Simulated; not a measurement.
# Simulated STM of Ir(111)-c(4x2)-O, fcc site, part 2 of 3

What would an STM show on Ir(111)-c(4x2)-O, fcc site at several biases?

Plane-wave DFT, PBE-D3(BJ), built-in PAW (the session's first sound run).

So far, work function, upper face (eV): step 2 (relaxation) 5.74.

### 3. Band densities for the images

This step: plane-wave DFT, PBE-D3(BJ), built-in PAW; Tersoff-Hamann images.

In the Tersoff-Hamann model the current follows the density of the states between the Fermi level and the bias, at the tip's place. That density is a faint tail, so the mesh is dense, empty bands are added and converged tightly, and narrow windows give the spectrum.

Contents of input.yaml:

```yaml
crystal:
  lattice:
    - [5.4305800795, 0.0, 0.0]
    - [0.0, 4.7030203061, 0.0]
    - [0.0, 0.0, 25.0648275546]
  atoms:
    - { symbol: Ir, position: [0.0, 0.0, 0.3391206256] }
    - { symbol: Ir, position: [0.25, 0.5, 0.3391206256] }
    - { symbol: Ir, position: [0.5, 0.0, 0.3391206256] }
    - { symbol: Ir, position: [0.75, 0.5, 0.3391206256] }
    - { symbol: Ir, position: [0.0, 0.66666667, 0.4275722628] }
    - { symbol: Ir, position: [0.25, 0.16666667, 0.4275722628] }
    - { symbol: Ir, position: [0.5, 0.66666667, 0.4275722628] }
    - { symbol: Ir, position: [0.75, 0.16666667, 0.4275722628] }
    - { symbol: Ir, position: [4.88264e-05, 0.333286372, 0.5144292258] }
    - { symbol: Ir, position: [0.25, 0.8297299751, 0.515313593] }
    - { symbol: Ir, position: [0.4999511736, 0.333286372, 0.5144292258] }
    - { symbol: Ir, position: [0.75, 0.8366708356, 0.515756991] }
    - { symbol: Ir, position: [-0.0053944879, -0.0033238728, 0.6045593724] }
    - { symbol: Ir, position: [0.25, 0.4949221465, 0.6040469216] }
    - { symbol: Ir, position: [0.5053944879, -0.0033238728, 0.6045593724] }
    - { symbol: Ir, position: [0.75, 0.5095292203, 0.601897553] }
    - { symbol: O, position: [0.25, 0.1615964076, 0.656717567] }
kpoints:
  mp_grid: { grid: [12, 14, 1] }
hamiltonian:
  xc: pbe
  dispersion: d3bj
scf:
  occupations: { method: fermi_dirac, width: 0.05 }
  convergence: { dr2_threshold: 1.0e-09 }
  n_extra_bands: 33
efield:
  axis: 3
  dipole_correction: true
  ramp_position: 0.97
  ramp_width: 0.06
output:
  band_densities:
    - { e_range: [-0.2, 0] }
    - { e_range: [-0.7, 0] }
    - { e_range: [-1.5, 0] }
    - { e_range: [0, 0.2] }
    - { e_range: [0, 0.7] }
    - { e_range: [0, 1.5] }
    - { e_range: [-2.0, -1.8] }
    - { e_range: [-1.8, -1.6] }
    - { e_range: [-1.6, -1.4] }
    - { e_range: [-1.4, -1.2] }
    - { e_range: [-1.2, -1.0] }
    - { e_range: [-1.0, -0.8] }
    - { e_range: [-0.8, -0.6] }
    - { e_range: [-0.6, -0.4] }
    - { e_range: [-0.4, -0.2] }
    - { e_range: [0.2, 0.4] }
    - { e_range: [0.4, 0.6] }
    - { e_range: [0.6, 0.8] }
    - { e_range: [0.8, 1.0] }
    - { e_range: [1.0, 1.2] }
    - { e_range: [1.2, 1.4] }
    - { e_range: [1.4, 1.6] }
    - { e_range: [1.6, 1.8] }
    - { e_range: [1.8, 2.0] }
  band_residual_tolerance: 0.0001
  dos: { projected: true, e_range: [-5, 4] }
  write_potential: true
  write_density: true
  volumetric_format: npy
```

Run with:

```console
dft run input.yaml --threads 4 --pin off --max-ram 6144MiB --backend cpu --events-out ev --progress --plain --runs-dir out
```

Numbers of over 12 decimals in the logs are rounded to 6 here.

The program printed:

```text
[...]
Crystal: 17 atoms, lattice volume = 640.159 Å³
Basis set: ecut = 420 eV, 12447 PW (Γ)
Bands: 172, of which v1, the nominal top of the filled ones, is band 139 counted from 1 (138 counted from 0)
Symmetry: 2 space group operations
[...]
k-points: 56 of 168 (time reversal used)
[...]
SCF iter   1: F=—  HF=-191533.287947 eV  |F-HF|=—  |Δ(HF+E_count)|=         —  Δρ=6.36e-3  dr2=1.07e0  ethr=1.77e-3  p=-0.055 e·Å  D=-1.56e-2 V/Å  ΔV_dip=0.39 eV  dr2_dipole=7.58e-2  V_vac-E_F(+/−)=5.58/5.19 eV  ⟨swp⟩=8.0  Hψ=41706  notcnv=0  defer=468
[...]
SCF iter  13: F=-191533.267310 eV  HF=-191533.267310 eV  |F-HF|=5.82e-10  |Δ(HF+E_count)|=  2.04e-10  Δρ=2.38e-8  dr2=4.82e-12  ethr=1.00e-12  p=-0.038 e·Å  D=-1.07e-2 V/Å  ΔV_dip=0.27 eV  dr2_dipole=2.03e-14  V_vac-E_F(+/−)=5.75/5.48 eV  ⟨swp⟩=3.5  Hψ=23028  notcnv=0
SCF 1 converged in 13 iterations: F = -191533.267310 eV  dr2 = 4.82e-12
[...]
NSCF: frozen V_eff on 12 k-points
efield: sawtooth ramp at fractional position 0.9700 (kept from the solve that this one continues, or follows in the run), width 0.0600; the density the first Hamiltonian is built on has a dipole p = -0.038 e·Å; the dipole correction subtracts the counter field D = -1.07e-2 V/Å, which shifts the + side's vacuum level by +0.27 eV against the − side's; the planar-averaged density in the ramp window peaks in size at 2.7e-6 e/Å³
[...]
SCF converged after 13 iterations
an eigenvalue changed by more than its tolerance at an iteration that met the thresholds in force, so the SCF went on 2 times: the last check was not made
the last check of whether an eigenvalue changes by more than its tolerance under the output density was not made (no_room)
Free energy (F): -191533.267310 eV
[...]
Internal energy: -191533.118870 eV  (E = F + TS)
E sigma→0 (E₀):  -191533.193090 eV
Entropy (-TS):   -0.148440 eV (-8.732 meV/atom)
Fermi energy:    5.634602 eV
Dipole field:    D = -0.010725 V/Å  (p = -0.037944 e·Å, saw-weighted, corrected)
Work function:   Φ+ = 5.7468 eV   Φ− = 5.4780 eV
[...]
--- Band table (eV; the first three rows and the last of 56) ---
  k-point 0: bands = [... 135 lower, 5.4725, 5.6428, 5.7279, 5.8052, 5.8934, 6.0800, 6.3071, 6.3739, ... 29 higher]
  k-point 1: bands = [... 135 lower, 5.4162, 5.5617, 5.6454, 5.8109, 5.9695, 6.0727, 6.2960, 6.3747, ... 29 higher]
  k-point 2: bands = [... 135 lower, 5.2569, 5.3516, 5.6550, 5.8203, 6.0355, 6.1530, 6.2493, 6.2914, ... 29 higher]
  k-point 55: bands = [... 135 lower, 5.5287, 5.5636, 5.6454, 5.7522, 5.7525, 5.8192, 5.9153, 5.9795, ... 29 higher]
--- Band densities, each state counted as filled ---
  window                                       electrons  max residual (eV)  cut levels
  e_range: [-0.2, 0]                            2.857143             3.4e-6           0
  e_range: [-0.7, 0]                           11.452381             3.4e-6           0
  e_range: [-1.5, 0]                           27.857143             3.4e-6           0
  e_range: [0, 0.2]                             3.928571             1.4e-5           0
  e_range: [0, 0.7]                            14.702381             2.5e-5           0
  e_range: [0, 1.5]                            28.476190             2.5e-5           0
  e_range: [-2, -1.8]                           4.250000             1.9e-6           0
  e_range: [-1.8, -1.6]                         3.321429             1.3e-6           0
  e_range: [-1.6, -1.4]                         3.214286             1.5e-6           0
  e_range: [-1.4, -1.2]                         4.059524             1.4e-6           0
  e_range: [-1.2, -1]                           3.964286             1.4e-6           0
  e_range: [-1, -0.8]                           4.142857             2.2e-6           0
  e_range: [-0.8, -0.6]                         4.190476             2.2e-6           0
  e_range: [-0.6, -0.4]                         3.404762             2.2e-6           0
  e_range: [-0.4, -0.2]                         3.404762             2.2e-6           0
  e_range: [0.2, 0.4]                           4.464286             1.6e-5           0
  e_range: [0.4, 0.6]                           4.071429             2.4e-5           0
  e_range: [0.6, 0.8]                           4.547619             2.5e-5           0
  e_range: [0.8, 1]                             4.047619             1.8e-5           0
  e_range: [1, 1.2]                             3.714286             1.5e-5           0
  e_range: [1.2, 1.4]                           2.607143             9.8e-6           0
  e_range: [1.4, 1.6]                           1.642857             8.0e-6           0
  e_range: [1.6, 1.8]                           1.023810             7.7e-6           0
  e_range: [1.8, 2]                             0.940476             9.4e-6           0
```

Elapsed: 2.9 min, on 4 threads of Intel Xeon 6975P-C (Granite Rapids), shared host; peak memory 5 GiB; 11 min of CPU time.

This step gave:

| Item | Value |
| --- | --- |
| energy at zero smearing | -191533.1931 eV |
| work function, upper face | 5.747 eV |
| work function, lower face | 5.478 eV |
| dipole along the normal | -0.03794 e·Å |
| decay constant at -0.2 V | 1.348 Å⁻¹ |
| decay constant at -0.7 V | 1.362 Å⁻¹ |
| decay constant at -1.5 V | 1.409 Å⁻¹ |
| decay constant at +0.2 V | 1.320 Å⁻¹ |
| decay constant at +0.7 V | 1.300 Å⁻¹ |
| decay constant at +1.5 V | 1.219 Å⁻¹ |
| step between the vacuum levels | 0.2688 eV |

Tip height over the top atom over a1 and a2. Constant current at the density 3.978e-07 e/Å^3, sample bias +1.5 V.

Ten even steps from '_' (4.44 Å) to '@' (4.60 Å):
```
::----==++++++==----::....__________....
....::::------::::....__________________
____..............____________..________
________________________..............__
______________________....::::::::::....
....______________....::::----------::::
::::..............::::----==========----
------------------------======++======--
========++++++============++++++++++====
++++******##******++++++++++++++++++++++
++**####%%%%%%####**++++==============++
**####%%@@@@@@%%####**++======--======++
++##%%@@@@@@@@@@%%##++====----------====
++**##%%@@@@@@%%##**++==--::::::::::--==
==++**##%%%%%%##**++==--::..........::--
--==++****##****++==--::....______....::
```
Columns: a1 from 0 to 0.95; rows upwards: a2 from 0 to 0.938.

Tip height over the top atom over a1 and a2. Constant current at the density 9.350e-07 e/Å^3, sample bias -0.2 V.

Ten even steps from '0' (2.85 Å) to '9' (3.17 Å):
```
32222222223445555544
43322222334566676665
54433333445677888776
65444444456778898877
65544444556789999987
66554445566789999987
65444444456789999987
54433333445678999876
43222222234567888765
21111111112456777654
10011111001234555432
00012221000123444321
00122322100012333210
00123332100012333210
11123332111123333321
22223332222234444432
```
Columns: a1 from 0 to 0.95; rows upwards: a2 from 0 to 0.938.

Tip height over the top atom over a1 and a2. Constant current at the density 7.973e-06 e/Å^3, sample bias -1.5 V.

Ten even steps from '_' (2.93 Å) to '@' (3.10 Å):
```
::::::::------::::::::--==++******++==--
--::..............::--==++**######**++==
==::....______....::==++**####%%####**++
==--::....__....::--==++##%%%%%%%%%%##++
++--::::......::::--++**##%%@@@@@@%%##**
++----::::::::::----++**##%%@@@@@@%%##**
==--::::::::::::::--==++**##%%%%%%##**++
--::::::::::::::::::--==++**######**++==
......::------::......--==++******++==--
__..::--==++==--::..__..::==++++++==::..
__..--++**##**++--..____..::--==--::..__
__..==**%%@@%%**==..______::::--::::____
__::++##@@@@@@##++::______..::--::..____
..::++##@@@@@@##++::..__..::------::..__
..::==**##%%##**==::....::--======--::..
::::--==++++++==--::::::--==++++++==--::
```
Columns: a1 from 0 to 0.95; rows upwards: a2 from 0 to 0.938.

Tip height over the top atom over a1 and a2. Constant current at the density 1.138e-07 e/Å^3, sample bias -1.5 V.

Ten even steps from '0' (4.46 Å) to '9' (4.58 Å):
```
21100000112345666543
32110001123466777664
43211011234577888775
54221112245678999876
54322122345689999986
54322122345689999986
53221112235678999876
43211111234567888765
32111111123456777654
11000000011235565532
10000000001123444321
00001110000122333221
00001110000012333210
00001110000112333211
00000100000123444321
11000000011234555432
```
Columns: a1 from 0 to 0.95; rows upwards: a2 from 0 to 0.938.

Density over a1 and a2. Constant height 4.5 Å over the top atom, sample bias -0.7 V.

Ten even steps from '_' (4.81 × 1e-8 e/Å³) to '@' (8.12 × 1e-8 e/Å³):
```
::....__________....::--==++******++==--
--::......__......::--==++**######**++==
==--::..........::--==++**##%%%%%%##**++
++==--::::..::::--==++**##%%@@@@@@%%##**
++==--::::::::::--==++**##%%@@@@@@%%##**
++==--::::::::::--==++**%%@@@@@@@@@@%%**
++==--::::::::::--==++**##%%@@@@@@%%##**
==--::::......::::--==++##%%%%@@%%%%##++
--::::..........::::--++**####%%####**++
::::..__________..::::==++**********++==
::..______________..::--==++++++++++==--
..__________________..::--==========--::
..__________________..::::--======--::::
..__________________..::::--======--::::
..__________________..::--==========--::
::..______________..::----==++++++==----
```
Columns: a1 from 0 to 0.95; rows upwards: a2 from 0 to 0.938.

The local density of states 4 A over the top atom by energy, zero at the Fermi level; values in e/(Å³ eV):

```tsv
energy (eV)	mean over the cell	over O (atom 17)	over Ir (atom 13)
-1.90	1.5e-7	1.6e-7	1.4e-7
-1.70	1.5e-7	1.1e-7	1.7e-7
-1.50	1.7e-7	2.2e-7	1.8e-7
-1.30	2.7e-7	4.3e-7	2.9e-7
-1.10	3.5e-7	3.3e-7	3.2e-7
-0.90	2.9e-7	2.7e-7	2.5e-7
-0.70	2.6e-7	2.8e-7	2.4e-7
-0.50	2.9e-7	2.7e-7	2.8e-7
-0.30	4.6e-7	3.5e-7	3.9e-7
-0.10	3.1e-7	2.1e-7	2.6e-7
0.10	3.8e-7	4.8e-7	3.7e-7
0.30	6.1e-7	8.2e-7	5.5e-7
0.50	5.9e-7	5.1e-7	5.0e-7
0.70	5.3e-7	4.7e-7	4.4e-7
0.90	5.9e-7	7.1e-7	5.5e-7
1.10	1.3e-6	1.8e-6	1.3e-6
1.30	1.4e-6	2.3e-6	1.4e-6
1.50	1.9e-6	3.2e-6	2.2e-6
1.70	1.7e-6	2.1e-6	1.8e-6
1.90	3.9e-6	4.7e-6	4.1e-6
```

States from -1.5 to 0 eV. The planar mean of the window's density by height over the top atom:

```tsv
height over the top atom (Å)	planar mean of the window's density (e/Å³)
1.50	6.5e-4
1.75	3.1e-4
2.00	1.5e-4
2.25	7.1e-5
2.50	3.4e-5
2.75	1.6e-5
3.00	8.0e-6
3.25	3.9e-6
3.50	1.9e-6
3.75	9.3e-7
4.00	4.6e-7
4.25	2.3e-7
4.50	1.1e-7
4.75	5.7e-8
5.00	2.9e-8
5.25	1.4e-8
5.50	7.3e-9
5.75	3.7e-9
6.00	1.9e-9
6.25	9.6e-10
6.50	5.0e-10
6.75	2.6e-10
7.00	1.4e-10
```

Projected DOS per atom over height of the atomic layer and energy from the Fermi level. Layers: Ir4 Ir4 Ir4 Ir4 O from below.

Values in states/eV, 22 rows by 5 columns, each cell a mean:
```
0.18 0.22 0.21 0.21 0.11
0.20 0.21 0.20 0.22 0.13
0.21 0.20 0.20 0.23 0.12
0.27 0.23 0.22 0.31 0.22
0.26 0.24 0.24 0.39 0.36
0.37 0.21 0.23 0.31 0.24
0.68 0.63 0.75 1.01 0.61
1.10 1.42 1.37 1.12 0.39
1.33 1.46 1.33 1.09 0.28
1.36 1.05 0.95 1.11 0.25
1.18 0.84 0.83 1.01 0.28
1.58 0.97 0.92 1.45 0.26
1.47 0.97 0.98 1.35 0.29
1.16 0.70 0.94 1.17 0.37
1.57 1.12 1.16 1.41 0.38
1.18 0.70 0.68 1.11 0.37
1.88 0.84 0.80 1.27 0.39
2.00 1.45 1.45 1.61 0.40
1.58 1.61 1.49 1.47 0.26
1.17 1.35 1.39 1.22 0.29
0.82 0.97 1.00 0.86 0.49
0.90 1.20 1.35 0.91 0.66
```
Columns: height of the atomic layer (Å) from 8.5 to 16.5 (not evenly spaced); rows upwards: energy from the Fermi level (eV) from -4.97 to 3.92.

Band density in the cb plane at fractional x = 0.250, with atoms of Ir and O within 0.2 Å of it.

Ten steps, logarithmic in the rise over the least value, from '0' (0.00 × 1e-2 Å⁻³) to '9' (9.63 × 1e-2 Å⁻³), each cell a mean:
```
22221135443257776312321111000000000000000000
22211012211367776311211110000000000000000000
33322112211367876422323211000000000000000000
56664212221257765446665431000000000000000000
88897312221134443457988642100000000000000000
99998511211012221478888642100000000000000000
99898412332112221489986532000000000000000000
78775245665212331267884232100000000000000000
44432378887312232124553565210000000000000000
22211478886311221011214787410000000000000000
22211378897422221112213787310000000000000000
23221368776434554112322454200000000000000000
```
Columns run along c (16.0 Å, from fractional 0.31 to 0.95 of the cell), rows up along b (4.7 Å). Atoms in or near the plane, at fractional coordinates: Ir at (0.34, 0.50), Ir at (0.43, 0.17), Ir at (0.52, 0.83), Ir at (0.60, 0.49), O at (0.66, 0.16).

Band density in the cb plane at fractional x = 0.250, with atoms of Ir and O within 0.2 Å of it.

Ten steps, logarithmic in the rise over the least value, from '0' (0.00 Å⁻³) to '9' (0.30 Å⁻³), each cell a mean:
```
34432245543367886423332111100000000000000000
33322122211378887422222110000000000000000000
33432123211378887533333321000000000000000000
56665223332368876446766532100000000000000000
88997412332235544457998742100000000000000000
99998411221112222588999752100000000000000000
89998412332112321589987542100000000000000000
78875346665223331368884333100000000000000000
55543478897322332135553676310000000000000000
33322578887311221112214898420000000000000000
33322478897422332112224787410000000000000000
44432368876345664223332454210000000000000000
```
Columns run along c (16.0 Å, from fractional 0.31 to 0.95 of the cell), rows up along b (4.7 Å). Atoms in or near the plane, at fractional coordinates: Ir at (0.34, 0.50), Ir at (0.43, 0.17), Ir at (0.52, 0.83), Ir at (0.60, 0.49), O at (0.66, 0.16).

Band density in the cb plane at fractional x = 0.250, with atoms of Ir and O within 0.2 Å of it.

Ten steps, logarithmic in the rise over the least value, from '0' (0.00 Å⁻³) to '9' (0.68 Å⁻³), each cell a mean:
```
44443245543468897423432111100000000000000000
33332123321478887422332110000000000000000000
44443223322478887433443321000000000000000000
66775323332468876446776532100000000000000000
88997423332245544457998642100000000000000000
89998512221112322579999752100000000000000000
99998422332123322589987542100000000000000000
78876445675333432478885433100000000000000000
55543478897433332245653676310000000000000000
33333578887422232123325898520000000000000000
33333479887422332123324887420000000000000000
44443368876445675324432454210000000000000000
```
Columns run along c (16.0 Å, from fractional 0.31 to 0.95 of the cell), rows up along b (4.7 Å). Atoms in or near the plane, at fractional coordinates: Ir at (0.34, 0.50), Ir at (0.43, 0.17), Ir at (0.52, 0.83), Ir at (0.60, 0.49), O at (0.66, 0.16).

By hand: a state at energy E under a flat barrier decays with κ = 0.512 √(barrier in eV) Å⁻¹. For the window at +0.2 V the mean barrier is 5.75 − (+0.10) = 5.65 eV, so κ = 1.22 Å⁻¹ for states at the zone centre; the fit gives 1.32 Å⁻¹. It is larger, as for states with momentum along the surface, which decay faster.

Over the biases and setpoints the corrugation runs from 0.12 to 0.35 Å.

[end of part 2 of 3]

[Logs are printed without paths, hosts, clocks, repeated set-up lines and the standing remarks that a program may print on its own settings, such as how far it seeks lower states.]

[Hosts, paths, dates, database ids (printed as entryN), source tags and the programs' standing remarks are cut or masked in the printed files.]
